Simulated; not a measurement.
# GaP monolayer under uniaxial strain along the armchair direction, normal to a, with the width clamped

Aim: how do the optical modes of GaP monolayer shift and split under this strain?

Method: DFT LDA, scalar-relativistic, plane waves, PAW; PAW set soft_1.

## (1) The starting structure

The cell holds 2 atoms: 1 Ga and 1 P. Cell: a = 3.900 Å, b = 3.900 Å, c = 24.600 Å, α = 90.0°, β = 90.0°, γ = 120.0°. Vacuum lies along c. The height across the vacuum is the one that the program set for its solve, not the one typed.

Coordinates:

```cif
data_structure
_symmetry_space_group_name_H-M 'P 1'
_symmetry_Int_Tables_number 1
_cell_length_a 3.9000
_cell_length_b 3.9000
_cell_length_c 24.6000
_cell_angle_alpha 90.000
_cell_angle_beta 90.000
_cell_angle_gamma 120.000
_cell_volume 324.04
loop_
_atom_site_label
_atom_site_type_symbol
_atom_site_fract_x
_atom_site_fract_y
_atom_site_fract_z
_atom_site_occupancy
Ga1 Ga 0.33333 0.66667 0.41463 1
P2 P 0.66667 0.33333 0.39837 1
```

## (2) Bringing the structure to rest

The cell and atoms are relaxed, since residual forces and stress would shift the frequencies. The program lengthens the typed cell of 20.0 Å along the normal to 24.6 Å, as its cut-off of the electrostatics needs, and moves no atom.

input.yaml reads:

```yaml
crystal:
  lattice:
    - [3.9, 0.0, 0.0]
    - [-1.95, 3.3775, 0.0]
    - [0.0, 0.0, 20.0]
  atoms:
    - { symbol: Ga, position: [0.333333, 0.666667, 0.51] }
    - { symbol: P, position: [0.666667, 0.333333, 0.49] }
  periodic: [true, true, false]
kpoints:
  mp_grid: { grid: [9, 9, 1] }
hamiltonian:
  xc: lda
  pseudopotentials: { kind: paw, paw: { folder: soft_1 }, xc_functional: pbe }
scf:
  occupations: { method: gaussian, width: 0.02 }
output:
  forces: true
  stress: true
  eigenvalues: true
  write_density: true
  write_potential: true
  elf: true
  volumetric_format: npy
relax:
  adjacent_minimum: "off"
  f_tol: 0.005
  max_steps: 80
  cell: { stress_2d_tol: 0.02 }
```

Started as:

```console
dft run input.yaml --threads 4 --pin off --max-ram 16384MiB --backend cpu --events-out ev --progress --plain --runs-dir out
```

Numbers of over 12 decimals in the logs are rounded to 6 here.

What it wrote:

```text
Warning: crystal.periodic: the lattice vector that does not repeat stood 0.000° off the slab's normal, 20.000 Å along it as the deck builds it. The run solves the slab on a vector along the normal, 24.600 Å long, with every atom where it was (on the deck's vector they left 19.60 Å outside them, and the widest stretch free of ions among them is 0.40 Å). A fractional position that the run reports is one of the run's ce [...]
Warning: the atoms were moved onto the symmetric positions of the space group found under crystal.symmetry.tolerance 1.0e-5 (fractional; no operation is sought that the atoms, as they stand in a round, miss by more than twice it, and no atom is moved by as much as it), and the run uses the moved positions. Before a round's move an operation carried an atom to 3.90e-6 Å from where it should land, the largest such dist [...]
crystal.periodic: the lattice vector that does not repeat stood 0.000° off the slab's normal, 20.000 Å along it as the deck builds it. The run solves the slab on a vector along the normal, 24.600 Å long, with every atom where it was (on the deck's vector they left 19.60 Å outside them, and the widest stretch free of ions among them is 0.40 Å). A fractional position that the run reports is one of the run's cell, which [...]
Engine: dft, aarch64-unknown-linux-gnu
Pseudopotentials: kind: paw
Pseudopotential: Ga, paw, valence charge 13, recommended cutoff 420 eV (normal), soft_1/Ga.paw
Pseudopotential: P, paw, valence charge 5, recommended cutoff 420 eV (normal), soft_1/P.paw
Functional definition: SPW92
  exchange = slater_x
  correlation = pw_c
Crystal: 2 atoms, lattice volume = 324.037 Å³
Basis set: ecut = 420 eV, 6431 PW (Γ)
Bands: 13, of which v1, the nominal top of the filled ones, is band 9 counted from 1 (8 counted from 0)
Symmetry: 6 space group operations
Space group: P3m1 (ITA 156), of the structure as read, at distance tolerance 6.9e-5 Å
k-points: 12 of 81 (time reversal used)
Non-local potential: Ga, projectors of the file, l = 0: 2, l = 1: 2, l = 2: 3, l = 3: 1
Non-local potential: P, projectors of the file, l = 0: 2, l = 1: 2, l = 2: 1
PAW form: soft (Blöchl's): semilocal exchange-correlation on the pseudo side does not see the compensation charge
PAW frozen core: Ga, regenerated for the run's functional, and the local potential with it (the file was generated under x = pbe(κ = 0.804, μ = 0.219515), c = pbe(β = 0.066725))
PAW frozen core: P, regenerated for the run's functional, and the local potential with it (the file was generated under x = pbe(κ = 0.804, μ = 0.219515), c = pbe(β = 0.066725))
PAW one-centre angular grid: Ga, 590 points (default); XC on 64 Gauss nodes
PAW one-centre angular grid: P, 110 points (default); XC on 64 Gauss nodes
Initial density: superposition of atomic densities (neutral atoms: chi_scale 0, normalization atom)
Initial wavefunctions: pseudopotential atomic-orbital guess
Functional: x = slater, c = lda
SCF iter   1: F=—  HF=-4433.056602 eV  |F-HF|=—  |Δ(HF+E_count)|=         —  Δρ=1.71e-2  dr2=1.60e0  ethr=3.10e-3  ⟨swp⟩=12.1  Hψ=1561  notcnv=0
preconditioner: auto → none  [insulator: Δε(μ)=1.693 eV  Ē_g=14.449 eV  σ=0.020 eV  W_gap=1.00  n_scr=12 (ndim 8)  ℏωp=8.8 eV  f_vac=0.779  D(μ)=0.00/eV (n_scr^D=0)  ε∞_Penn≈1.4]
SCF iter   2: F=—  HF=-4432.766296 eV  |F-HF|=—  |Δ(HF+E_count)|=   2.90e-1  Δρ=9.51e-3  dr2=8.40e-1  ethr=3.10e-3  ⟨swp⟩=4.8  Hψ=533  notcnv=0
SCF iter   3: F=—  HF=-4432.634149 eV  |F-HF|=—  |Δ(HF+E_count)|=   1.32e-1  Δρ=5.07e-3  dr2=1.90e-1  ethr=3.10e-3  ⟨swp⟩=4.9  Hψ=614  notcnv=0
SCF iter   4: F=—  HF=-4432.599335 eV  |F-HF|=—  |Δ(HF+E_count)|=   3.48e-2  Δρ=2.35e-3  dr2=1.44e-2  ethr=1.06e-3  ⟨swp⟩=3.4  Hψ=305  notcnv=0
SCF iter   5: F=—  HF=-4432.596283 eV  |F-HF|=—  |Δ(HF+E_count)|=   3.05e-3  Δρ=7.16e-4  dr2=7.16e-4  ethr=8.02e-5  ⟨swp⟩=3.5  Hψ=374  notcnv=0  defer=2
SCF iter   6: F=—  HF=-4432.596396 eV  |F-HF|=—  |Δ(HF+E_count)|=   1.13e-4  Δρ=1.85e-4  dr2=5.37e-5  ethr=3.98e-6  ⟨swp⟩=3.4  Hψ=360  notcnv=0
SCF iter   7: F=—  HF=-4432.596403 eV  |F-HF|=—  |Δ(HF+E_count)|=   7.21e-6  Δρ=3.77e-5  dr2=1.44e-5  ethr=2.98e-7  ⟨swp⟩=2.8  Hψ=269  notcnv=0
SCF iter   8: F=—  HF=-4432.596400 eV  |F-HF|=—  |Δ(HF+E_count)|=   3.03e-6  Δρ=9.75e-6  dr2=7.74e-7  ethr=7.97e-8  ⟨swp⟩=2.0  Hψ=178  notcnv=0
SCF iter   9: F=-4432.596400 eV  HF=-4432.596400 eV  |F-HF|=5.39e-9  |Δ(HF+E_count)|=   8.83e-8  Δρ=1.54e-6  dr2=7.55e-9  ethr=5.56e-10  ⟨swp⟩=18.1  Hψ=1702  notcnv=0
SCF 1 converged in 9 iterations: F = -4432.596400 eV  dr2 = 7.55e-9
  greatest PAW one-centre occupation: 0.995 electrons in one spin orbital (limit 2), on the Ga atom at site 0 (counted from 0), in its partial waves of l = 2
relax step   1: F+E_penalty+E_count = -4432.59640011 eV  Δ(F+E_penalty+E_count) = +0.000e0 eV  max|allowed force component| = 1.707e-1 eV/Å  Δτ_max = 0.0000 Å  P = -1.987 N/m  Ω = 324.037 Å³  fix = [c, alpha, beta]  reactions: c -0.000 N/m  (9 SCF iters, dr2 threshold 1.00e-7 eV, accepted)
Crystal: 2 atoms, lattice volume = 317.061 Å³
Basis set: ecut = 420 eV, 6275 PW (Γ)
Initial density: handed on by an earlier stage of this run
Initial wavefunctions: those handed on with the density
iter 1 solved again at ethr=1.50e-5 eV; its pass at ethr=3.10e-3 eV (dr2=2.70e-3 eV) is discarded
SCF iter   1: F=—  HF=-4432.624643 eV  |F-HF|=—  |Δ(HF+E_count)|=         —  Δρ=6.79e-4  dr2=2.79e-3  ethr=1.50e-5  ⟨swp⟩=3.2  Hψ=1401  notcnv=0
preconditioner: auto → none  [insulator: Δε(μ)=1.694 eV  Ē_g=14.787 eV  σ=0.020 eV  W_gap=1.00  n_scr=12 (ndim 8)  ℏωp=8.8 eV  f_vac=0.796  D(μ)=0.00/eV (n_scr^D=0)  ε∞_Penn≈1.4]
SCF iter   2: F=—  HF=-4432.623713 eV  |F-HF|=—  |Δ(HF+E_count)|=   9.31e-4  Δρ=2.89e-4  dr2=6.32e-4  ethr=1.50e-5  ⟨swp⟩=3.2  Hψ=296  notcnv=0  defer=1
SCF iter   3: F=—  HF=-4432.623659 eV  |F-HF|=—  |Δ(HF+E_count)|=   5.40e-5  Δρ=1.55e-4  dr2=4.47e-4  ethr=3.51e-6  ⟨swp⟩=2.8  Hψ=291  notcnv=0
SCF iter   4: F=—  HF=-4432.623568 eV  |F-HF|=—  |Δ(HF+E_count)|=   9.01e-5  Δρ=6.25e-5  dr2=1.03e-5  ethr=2.48e-6  ⟨swp⟩=2.2  Hψ=203  notcnv=0
SCF iter   5: F=—  HF=-4432.623573 eV  |F-HF|=—  |Δ(HF+E_count)|=   4.29e-6  Δρ=2.16e-5  dr2=1.32e-6  ethr=5.72e-8  ⟨swp⟩=2.7  Hψ=283  notcnv=0
SCF iter   6: F=-4432.623572 eV  HF=-4432.623573 eV  |F-HF|=4.21e-8  |Δ(HF+E_count)|=   2.50e-7  Δρ=6.29e-6  dr2=9.33e-8  ethr=1.11e-9  ⟨swp⟩=18.2  Hψ=1643  notcnv=0
SCF 2 converged in 6 iterations: F = -4432.623572 eV  dr2 = 9.33e-8
relax step   2: F+E_penalty+E_count = -4432.62357246 eV  Δ(F+E_penalty+E_count) = -2.717e-2 eV  max|allowed force component| = 1.191e-1 eV/Å  Δτ_max = 0.0012 Å  P = -1.005 N/m  Ω = 317.061 Å³  energy of the carried Pulay correction = +1.020e-4 eV  fix = [c, alpha, beta]  reactions: c -0.000 N/m  (6 SCF iters, dr2 threshold 2.00e-7 eV, accepted)
Crystal: 2 atoms, lattice volume = 310.414 Å³
Basis set: ecut = 420 eV, 6083 PW (Γ)
iter 1 solved again at ethr=1.59e-5 eV; its pass at ethr=3.10e-3 eV (dr2=2.86e-3 eV) is discarded
SCF iter   1: F=—  HF=-4432.633741 eV  |F-HF|=—  |Δ(HF+E_count)|=         —  Δρ=7.81e-4  dr2=2.91e-3  ethr=1.59e-5  ⟨swp⟩=3.2  Hψ=1446  notcnv=0
preconditioner: auto → none  [insulator: Δε(μ)=1.933 eV  Ē_g=14.883 eV  σ=0.020 eV  W_gap=1.00  n_scr=12 (ndim 8)  ℏωp=8.9 eV  f_vac=0.797  D(μ)=0.00/eV (n_scr^D=0)  ε∞_Penn≈1.4]
SCF iter   2: F=—  HF=-4432.632715 eV  |F-HF|=—  |Δ(HF+E_count)|=   1.03e-3  Δρ=3.02e-4  dr2=3.80e-4  ethr=1.59e-5  ⟨swp⟩=3.1  Hψ=296  notcnv=0
SCF iter   3: F=—  HF=-4432.632692 eV  |F-HF|=—  |Δ(HF+E_count)|=   2.32e-5  Δρ=1.45e-4  dr2=2.91e-4  ethr=2.11e-6  ⟨swp⟩=2.6  Hψ=263  notcnv=0
SCF iter   4: F=—  HF=-4432.632643 eV  |F-HF|=—  |Δ(HF+E_count)|=   4.94e-5  Δρ=7.22e-5  dr2=2.56e-5  ethr=1.61e-6  ⟨swp⟩=2.3  Hψ=215  notcnv=0
SCF iter   5: F=—  HF=-4432.632644 eV  |F-HF|=—  |Δ(HF+E_count)|=   1.15e-6  Δρ=2.63e-5  dr2=1.32e-6  ethr=1.42e-7  ⟨swp⟩=3.0  Hψ=244  notcnv=0
SCF iter   6: F=-4432.632644 eV  HF=-4432.632644 eV  |F-HF|=3.45e-8  |Δ(HF+E_count)|=   2.88e-7  Δρ=3.95e-6  dr2=3.02e-8  ethr=1.11e-9  ⟨swp⟩=17.8  Hψ=1644  notcnv=0
SCF 3 converged in 6 iterations: F = -4432.632644 eV  dr2 = 3.02e-8
relax step   3: F+E_penalty+E_count = -4432.63264425 eV  Δ(F+E_penalty+E_count) = -9.072e-3 eV  max|allowed force component| = 3.248e-2 eV/Å  Δτ_max = 0.0095 Å  P = +0.144 N/m  Ω = 310.414 Å³  energy of the carried Pulay correction = +2.013e-4 eV  fix = [c, alpha, beta]  reactions: c +0.000 N/m  (6 SCF iters, dr2 threshold 2.00e-7 eV, accepted)
[...]
relax step   4: F+E_penalty+E_count = -4432.63280960 eV  Δ(F+E_penalty+E_count) = -1.654e-4 eV  max|allowed force component| = 2.926e-2 eV/Å  Δτ_max = 0.0373 Å  P = -0.046 N/m  Ω = 312.903 Å³  energy of the carried Pulay correction = +1.639e-4 eV  fix = [c, alpha, beta]  reactions: c -0.000 N/m  (6 SCF iters, dr2 threshold 6.60e-8 eV, accepted)
[...]
relax step   5: F+E_penalty+E_count = -4432.63346559 eV  Δ(F+E_penalty+E_count) = -6.560e-4 eV  max|allowed force component| = 1.257e-3 eV/Å  Δτ_max = 0.0182 Å  P = -0.008 N/m  Ω = 312.042 Å³  energy of the carried Pulay correction = +1.768e-4 eV  fix = [c, alpha, beta]  reactions: c -0.000 N/m  (6 SCF iters, dr2 threshold 5.35e-8 eV, accepted)
Initial wavefunctions: pseudopotential atomic-orbital guess (no wavefunctions were taken with the density)
iter 1 solved again at ethr=2.63e-6 eV; its pass at ethr=3.10e-3 eV (dr2=4.74e-4 eV) is discarded
SCF iter   1: F=—  HF=-4432.633294 eV  |F-HF|=—  |Δ(HF+E_count)|=         —  Δρ=1.32e-5  dr2=1.59e-7  ethr=2.63e-6  ⟨swp⟩=4.2  Hψ=2110  notcnv=0
eigensolver tolerance schedule: the retry pair's looser diagonalisation over-reported the residual by 2973.89 of it (diagonalisation noise at an unbounded share of the residual, at the tolerance the schedule requests for it); recorded, not acted on — ethr = c·dr2/N_el stays at c = 1.0e-1
preconditioner: auto → none  [insulator: Δε(μ)=1.834 eV  Ē_g=14.891 eV  σ=0.020 eV  W_gap=1.00  n_scr=12 (ndim 8)  ℏωp=8.9 eV  f_vac=0.799  D(μ)=0.00/eV (n_scr^D=0)  ε∞_Penn≈1.4]
SCF iter   2: F=—  HF=-4432.633299 eV  |F-HF|=—  |Δ(HF+E_count)|=   4.73e-6  Δρ=9.86e-6  dr2=1.26e-7  ethr=8.85e-10  ⟨swp⟩=5.6  Hψ=517  notcnv=0
SCF iter   3: F=—  HF=-4432.633299 eV  |F-HF|=—  |Δ(HF+E_count)|=   2.54e-8  Δρ=2.50e-6  dr2=3.80e-8  ethr=7.01e-10  ⟨swp⟩=2.0  Hψ=264  notcnv=0
SCF iter   4: F=—  HF=-4432.633299 eV  |F-HF|=—  |Δ(HF+E_count)|=   2.37e-8  Δρ=6.39e-7  dr2=4.91e-9  ethr=2.11e-10  ⟨swp⟩=2.8  Hψ=280  notcnv=0
SCF iter   5: F=—  HF=-4432.633299 eV  |F-HF|=—  |Δ(HF+E_count)|=   1.00e-9  Δρ=3.24e-7  dr2=6.78e-10  ethr=2.73e-11  ⟨swp⟩=2.9  Hψ=284  notcnv=0
SCF iter   6: F=—  HF=-4432.633299 eV  |F-HF|=—  |Δ(HF+E_count)|=  1.36e-10  Δρ=1.20e-7  dr2=2.50e-11  ethr=3.77e-12  ⟨swp⟩=2.8  Hψ=236  notcnv=0
SCF iter   7: F=-4432.633299 eV  HF=-4432.633299 eV  |F-HF|=1.36e-11  |Δ(HF+E_count)|=  9.09e-13  Δρ=2.43e-8  dr2=6.40e-13  ethr=1.00e-12  ⟨swp⟩=9.2  Hψ=1158  notcnv=0
SCF 6 converged in 7 iterations: F = -4432.633299 eV  dr2 = 6.40e-13
relax step   6: F+E_penalty+E_count = -4432.63329873 eV  Δ(F+E_penalty+E_count) = +1.669e-4 eV  max|allowed force component| = 1.332e-3 eV/Å  Δτ_max = 0.0000 Å  P = -0.009 N/m  Ω = 312.042 Å³  fix = [c, alpha, beta]  reactions: c -0.000 N/m  stress off target by 8.98e-3 N/m on what of the cell is left free  SCF on the basis re-selected at this cell (its energy is not comparable with the rows above)  (7 SCF iters)
basis re-selected at this cell: Δ(F+E_penalty+E_count) = +1.669e-4 eV, ΔP = -0.001 N/m vs the last step (what re-selecting the basis moved, of the pressure what is left beyond the Pulay correction that the steps carried, after the strain that the cell walked since its last selection, with what the two solves' SCF thresholds leave and, on support functions, any second-order correction that the steps lacked; it is no m [...]
WARN: The output density's exchange-correlation potential varies sharply where the density is thin. Do not read a vacuum level from v_tot or v_xc, or from such a field of the output density. On a cell that repeats whose density bears no net charge and no dipole along the vacuum's axis use v_es (v_loc + v_h of the components); under efield.dipole_correction with no amplitude use v_es + v_field, which holds any externa [...]
SCF converged after 7 iterations
Free energy (F): -4432.633299 eV
Harris-Foulkes:  -4432.633299 eV  (|F-HF|=1.36e-11)
Internal energy: -4432.633299 eV  (E = F + TS)
E sigma→0 (E₀):  -4432.633299 eV
Fermi energy:    -4.630634 eV
--- Per-component energies (eV) ---
  E_band       = -282.198432
  E_kinetic    = 180.230706
  E_local      = -14423.891357  (includes V_loc(G=0)·N_el)
  E_nonlocal   = -58.244399
  E_hartree    = 7276.108373
  E_xc         = -134.521545
  E_vxc        = -116.664664  (∫ρ·V_xc dr)
  E_paw        = -2443.440863  (= ΣΔE_a)
  E_vpaw       = -415.845218  (= ΣTr[D̂ρ^β])
  E_aug_tail   = -0.000218  (compensation charges beyond the density's cutoff)
  E_ewald      = 5169.280172
  E_core_change = 1.845833  (= ΣΔE_core)
  E_smearing   = -0.000000  (= −TS)
  E_closure    = 0.000000  (closes the sum)
  Σ components = -4432.633299   (vs F -4432.633299, Δ=0.00e0)
--- Forces (eV/Å), atoms counted from 1 ---
  atom   1  Ga     0.00000000     0.00000000     0.00122474
  atom   2  P      0.00000000     0.00000000    -0.00143864
  max |Σ_I F_I| component: 2.14e-4 eV/Å
--- 2D stress c σ (N/m, compression-positive) ---
       -0.008981       0.000000      -0.000000
        0.000000      -0.008981       0.000000
       -0.000000       0.000000      -0.000000
  P = ½ c Tr σ = -0.0090 N/m
--- Band table (eV; the first three rows and the last of 12) ---
  k-point 0: bands = [... 5 lower, -16.8265, -7.9780, -6.0371, -6.0371, -3.7139, -1.6550, -0.7398, -0.7398]
  k-point 1: bands = [... 5 lower, -16.6950, -7.9057, -7.1264, -6.2946, -2.8851, -1.5239 (-1.5239°), -0.7520, -0.2089]
  k-point 2: bands = [... 5 lower, -16.3074, -9.0735, -7.3307, -6.8231, -2.6747, -1.5075 (-1.5075°), -0.0722, 0.3867]
  k-point 11: bands = [... 5 lower, -14.5994, -12.0022, -9.4311, -5.5475, -3.4153, 0.1236, 0.7329, 2.0557]
  ° read free of the cell's end (the report's vacuum.weakly_bound_levels)
--- Relaxed structure (5 steps of the walk, 5 accepted, 1 SCFs on fresh bases) ---
  F+E_penalty+E_count = -4432.63329873 eV   max|allowed force component| = 1.332e-3 eV/Å   (the final SCF, on the basis selected at the relaxed cell)
  cell:  # Å, volume = 312.0419 Å³
    - [3.827133, 0, 0]
    - [-1.913567, 3.314394, 0]
    - [0, 0, 24.6]
  atoms:
    - { symbol: Ga, position: [0.333333, 0.666667, 0.413422] }
    - { symbol: P, position: [0.666667, 0.333333, 0.399586] }
```

Wall time 9.4 s (4 threads of Arm Neoverse V2, shared host); peak memory 0.52 GiB; 34 s of CPU time.

The steps of the relaxation:

| step | energy less that of the first step (eV) | largest force component (eV/Å) | volume (Å³) |
| --- | --- | --- | --- |
| 1 | 0.0000 | 0.1707 | 324.04 |
| 2 | -0.0272 | 0.1191 | 317.06 |
| 3 | -0.0362 | 0.0325 | 310.41 |
| 4 | -0.0364 | 0.0293 | 312.90 |
| 5 | -0.0371 | 0.0013 | 312.04 |
| 6* | -0.0369 | 0.0013 | 312.04 |

Relaxation steps marked * repeat the geometry before them on a plane-wave basis chosen anew for their cell, so energy and pressure can jump there.

Forces are held to the 6 operations that the run works with; a distortion that breaks them can't arise in this run.

| cell as run | before | after | change |
| --- | --- | --- | --- |
| a (Å) | 3.900 | 3.827 | -1.9 % |
| b (Å) | 3.900 | 3.827 | -1.9 % |

The atoms that moved most (Å, along periodic axes as changes of fractional coordinates times the final cell, across vacuum about the mean position):

| atom | dx | dy | dz | length |
| --- | --- | --- | --- | --- |
| Ga1 | 0.000 | 0.000 | -0.030 | 0.030 |
| P2 | 0.000 | 0.000 | 0.030 | 0.030 |

Final coordinates:

```xyz
2
Lattice="3.8271 0.0000 0.0000 -1.9136 3.3144 0.0000 0.0000 0.0000 24.6000" Properties=species:S:1:pos:R:3
Ga    0.0000    2.2096   10.1702
P     1.9136    1.1048    9.8298
```

This step gave:

```yaml
gap_on_the_k_mesh: 1.834 eV
area_per_atom: 6.342 Å²
```

Valence density in the ac plane at fractional y = 0.333, with atoms of P within 0.2 Å of it. It is the smooth field of the valence electrons, not physical close to the nuclei.

Ten steps, logarithmic in the rise over the least value, from '0' (0.00 e/Å³) to '9' (0.66 e/Å³), each cell a mean:
```
00000000000000
00000000000000
00000000000000
00000000000000
00000000000000
00000000000000
00000000000000
00000000000000
00000000000000
00000000000000
00000000000000
00000000000000
33333344444443
77777789999988
77777899989999
44344567788765
10001111222211
00000000000000
00000000000000
00000000000000
00000000000000
00000000000000
00000000000000
00000000000000
```
Columns run along a (3.8 Å), rows up along c (24.6 Å). Atoms in or near the plane, at fractional coordinates: P at (0.67, 0.40).

Electrostatic potential energy in the ac plane at fractional y = 0.333, with atoms of P within 0.2 Å of it. With pseudopotentials it is smooth inside the atoms' cores, unlike the true potential.

Ten even steps from '0' (-13 eV) to '9' (0 eV), each cell a mean:
```
99999999999999
99999999999999
99999999999999
99999999999999
99999999999999
99999999999999
99999999999999
99999999999999
99999999999999
99999999999999
99999999999999
99999999999999
88888999999999
65556643212245
55555410000003
99899886555678
99999999999999
99999999999999
99999999999999
99999999999999
99999999999999
99999999999999
99999999999999
99999999999999
```
Columns run along a (3.8 Å; values clipped at the 3rd and 97th percentile), rows up along c (24.6 Å). Atoms in or near the plane, at fractional coordinates: P at (0.67, 0.40).

ELF in the ac plane at fractional y = 0.333, with atoms of P within 0.2 Å of it. It is the smooth field of the valence electrons, not physical close to the nuclei.

Ten even steps from '_' (0.00) to '@' (0.87), each cell a mean:
```
____________________________
____________________________
____________________________
____________________________
____________________________
____________________________
____________________________
____________________________
____________________________
____________________________
____________________________
________________......______
::......::----==++++++++==--
++------==**%%%%######%%%%##
**--::--++%%@@##==::--**@@%%
--......::++##@@@@@@@@@@%%**
__________..::====++++==--..
____________________________
____________________________
____________________________
____________________________
____________________________
____________________________
____________________________
```
Columns run along a (3.8 Å), rows up along c (24.6 Å). Atoms in or near the plane, at fractional coordinates: P at (0.67, 0.40).

(Part 1 of 2 ends here.)

[Logs are printed without paths, hosts, clocks, repeated set-up lines and the standing remarks that a program may print on its own settings, such as how far it seeks lower states.]

[Hosts, paths, dates, database ids (printed as entryN), source tags and the programs' standing remarks are cut or masked in the printed files.]
